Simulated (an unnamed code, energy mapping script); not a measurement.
# CrTe in the NiAs structure: J from the energies of magnetic orders, part 2 of 2

Aim: the exchange couplings of CrTe in the NiAs structure from the energies of a few collinear orders, and the ordering temperature that they give.

PBE0; plane waves, collinear spin, no spin–orbit coupling.

So far. Step 2 (Parallel start in cell A (4 atoms)): The run ends ferromagnetic. Step 3 (Run 2 (compensated +−; cell A, 4 atoms)): The run ends antiferromagnetic, 327.31 meV a magnetic atom above the parallel order of its cell (energies taken at zero occupation width, not the printed F).

## (4) Order 3: parallel, cell B of 8 atoms

The parallel order again, as the reference for this cell.

Input file input.yaml:

```yaml
crystal:
  lattice:
    - [-4.210589766, -2.9552e-05, 0.0]
    - [0.0, 0.0, -6.457606841]
    - [5.1186e-05, -7.292955406, 0.0]
  atoms:
    - { symbol: Cr, position: [0.5, 0.0, 0.5], spin: 3.0 }
    - { symbol: Cr, position: [0.0, 0.0, 0.0], spin: 3.0 }
    - { symbol: Cr, position: [0.5, 0.5, 0.5], spin: 3.0 }
    - { symbol: Cr, position: [0.0, 0.5, 0.0], spin: 3.0 }
    - { symbol: Te, position: [0.500000001, 0.75, 0.166666666] }
    - { symbol: Te, position: [0.0, 0.75, 0.666666666] }
    - { symbol: Te, position: [0.0, 0.25, 0.333333334] }
    - { symbol: Te, position: [0.499999999, 0.25, 0.833333334] }
magnetization:
  spin_polarized: true
kpoints:
  mp_grid: { grid: [4, 3, 3] }
hamiltonian:
  xc: pbe0
scf:
  occupations: { method: fermi_dirac, width: 0.05 }
output:
  eigenvalues: true
```

On the command line:

```
$ dft run input.yaml --threads 4 --pin off --max-ram 8192MiB --backend cpu --events-out ev --progress --plain --runs-dir out
```

Numbers of over 12 decimals in the logs are rounded to 6 here.

The log of the run:

```text
[...]
Crystal: 8 atoms, lattice volume = 198.298 Å³
Basis set: ecut = 420 eV, 3855 PW (Γ)
Bands: 80, of which v1, the nominal top of the filled ones, is band 60 counted from 1 (59 counted from 0)
Symmetry: 16 space group operations
[...]
k-points: 12 of 36
[...]
Starting moments: Σ|m| = 12 μB on 4 of 8 sites
[...]
--- Band table (eV; the first three rows and the last of 24) ---
  k-point 0 ↑: bands = [... 56 lower, 7.5770, 7.6541, 7.6556, 7.9869, 8.3392, 8.3409, 8.3809, 8.7958, ... 16 higher]
  k-point 1 ↑: bands = [... 56 lower, 7.6691, 7.7182, 7.9418, 8.0788, 8.1046, 8.3445, 8.3640, 8.4428, ... 16 higher]
  k-point 2 ↑: bands = [... 56 lower, 7.5459, 7.5603, 7.5842, 7.6357, 7.6453, 7.8113, 8.2974, 8.4229, ... 16 higher]
  k-point 11 ↓: bands = [... 56 lower, 14.2676, 14.2676, 14.8433, 14.8433, 15.0547, 15.0547, 15.2121, 15.2121, ... 16 higher]
[key lines of the parts left out:]
Magnetization: 16.0000 μB (68.0000 up, 52.0000 down)
Free energy (F): -41445.180535 eV
Fermi energy:    10.609051 eV
```

Wall time 5 min (4 threads of Arm Neoverse V1, shared host); peak memory 3.6 GiB; 18 min of CPU time.

The run ends ferromagnetic. For each magnetic atom its energy differs from the parallel run of the first cell by 9.38 meV, an error that one common reference would have brought in.

## (5) Compensated +−−+ start in cell B (8 atoms)

This order reverses 2 of the 2 neighbours at 3.23 Å and 4 of the 6 neighbours at 4.21 Å, counted for an average magnetic atom.

input.yaml, as its differences from that of step 4:

```diff
@@ -7,4 +7,4 @@
     - { symbol: Cr, position: [0.5, 0.0, 0.5], spin: 3.0 }
-    - { symbol: Cr, position: [0.0, 0.0, 0.0], spin: 3.0 }
-    - { symbol: Cr, position: [0.5, 0.5, 0.5], spin: 3.0 }
+    - { symbol: Cr, position: [0.0, 0.0, 0.0], spin: -3.0 }
+    - { symbol: Cr, position: [0.5, 0.5, 0.5], spin: -3.0 }
     - { symbol: Cr, position: [0.0, 0.5, 0.0], spin: 3.0 }
```

The log of the run:

```text
[...]
Crystal: 8 atoms, lattice volume = 198.298 Å³
Basis set: ecut = 420 eV, 3855 PW (Γ)
Bands: 80, of which v1, the nominal top of the filled ones, is band 60 counted from 1 (59 counted from 0)
Symmetry: 8 space group operations
[...]
k-points: 12 of 36
[...]
Starting moments: Σ|m| = 12 μB on 4 of 8 sites
[...]
--- Band table (eV; the first three rows and the last of 24) ---
  k-point 0 ↑: bands = [... 56 lower, 9.0626, 9.1082, 9.8149, 10.2998, 11.3966, 11.4268, 12.7835, 13.3340, ... 16 higher]
  k-point 1 ↑: bands = [... 56 lower, 7.9963, 8.6235, 9.9193, 10.2022, 11.4230, 11.4306, 13.0714, 13.3836, ... 16 higher]
  k-point 2 ↑: bands = [... 56 lower, 8.2638, 8.4180, 9.6788, 10.5075, 11.5475, 11.7787, 12.9154, 12.9641, ... 16 higher]
  k-point 11 ↓: bands = [... 56 lower, 8.0323, 8.0804, 9.0774, 9.2934, 11.6354, 11.9181, 13.0504, 13.5536, ... 16 higher]
[key lines of the parts left out:]
Magnetization: 0.0000 μB (60.0000 up, 60.0000 down)
Free energy (F): -41444.940886 eV
Fermi energy:    10.887684 eV
```

The job ended after 17 min (4 threads; peak memory 3.6 GiB).

The run ends antiferromagnetic, 59.78 meV a magnetic atom above the parallel order of its cell.

## (6) Mapping onto a Heisenberg model

Each energy difference is a sum of couplings weighted by the pairs that the order reverses. A few near shells are fitted to the differences by least squares. Energies are those extrapolated to zero occupation width, not the free energies F.

Energies from the parallel order of the same cell:

```
                     order  atoms  energy (meV a magnetic atom)  moments (μB)  moments kept as typed  opposed neighbours at 3.23, 4.21 Å
        parallel in cell A      4                          0.00          3.99                    yes                                0, 0
  compensated +− in cell A      4                        327.31          3.93                    yes                                2, 0
        parallel in cell B      8                          0.00          3.99                    yes                                0, 0
compensated +−−+ in cell B      8                         59.78          3.83                    yes                                2, 4
```

The Heisenberg fit (each pair counts twice, positive J is ferromagnetic):

```
 pair  distance (Å)  neighbours  J (meV)
Cr–Cr          3.23           2     81.8
Cr–Cr          4.21           6    -33.4
```

These orders cannot tell some unfitted shells from fitted ones: the value at 3.23 Å holds J(3.23) + 6 J(5.31) and the value at 4.21 Å holds J(4.21) − 2 J(5.31); other unfitted shells add to the values wholly or in part. No temperature is drawn.

Limits of this fit: some orders are gapless and others have a gap; open shells started apart.

## (7) Against another level

The first set of orders, under PBE+U (3.5 eV), took 3.4 min of CPU time summed over its finished orders (seed run apart), these 89 min.

```
        quantity  this set  first set
J at 3.23 Å, meV      81.8       73.8
J at 4.21 Å, meV     -33.4      -19.8
```

The coupling that led in the first set goes from 73.8 to 81.8 meV.

## (8) Results

```
lowest order tried                                              : parallel
largest fitted value (a combination of shells), Cr–Cr at 3.23 Å : 81.8 meV
```

Of the orders tried, CrTe in the NiAs structure prefers parallel moments under PBE0. Orders that were not tried, spirals among them, may lie lower. The coupling at 3.23 Å is 1.1 times that of the first set, at 26 times the CPU time. The largest fitted value is 82 meV, at 3.23 Å. It is a combination of shells that these orders cannot split, so neither its size nor its sign can be laid on that pair alone. The orders also reverse pairs at 5.31 Å, which are not fitted, so the fitted values hold their part too. No fitted order reverses the pairs at 6.46 Å, so their coupling is unknown and is set to zero in the model. 2 energy differences fix 2 couplings with none to spare, so the fit tests nothing. In the fitted orders moments change by up to 3.8 % against the parallel run of the same cell, so their size stays put. With a near shell that the orders cannot separate, no temperature is given. The fit is in doubt: some orders are gapless and others have a gap and open shells started apart. The couplings are then rough, the small ones most of all. The cell was built from a prototype and relaxed; a distortion that needs a larger cell, or another structure that the compound may prefer, is not captured.

[Logs and program files are shortened in this print: banners, set-up blocks, solver, clock and traceback lines can be left out without a mark of their own.]

[Logs are printed without paths, hosts, clocks, repeated set-up lines and the standing remarks that a program may print on its own settings, such as how far it seeks lower states.]

[Hosts, paths, dates, database ids (printed as entryN), source tags and the programs' standing remarks are cut or masked in the printed files.]

[Where a cell is said to come from a database of computed structures, the database is the Materials Project.]
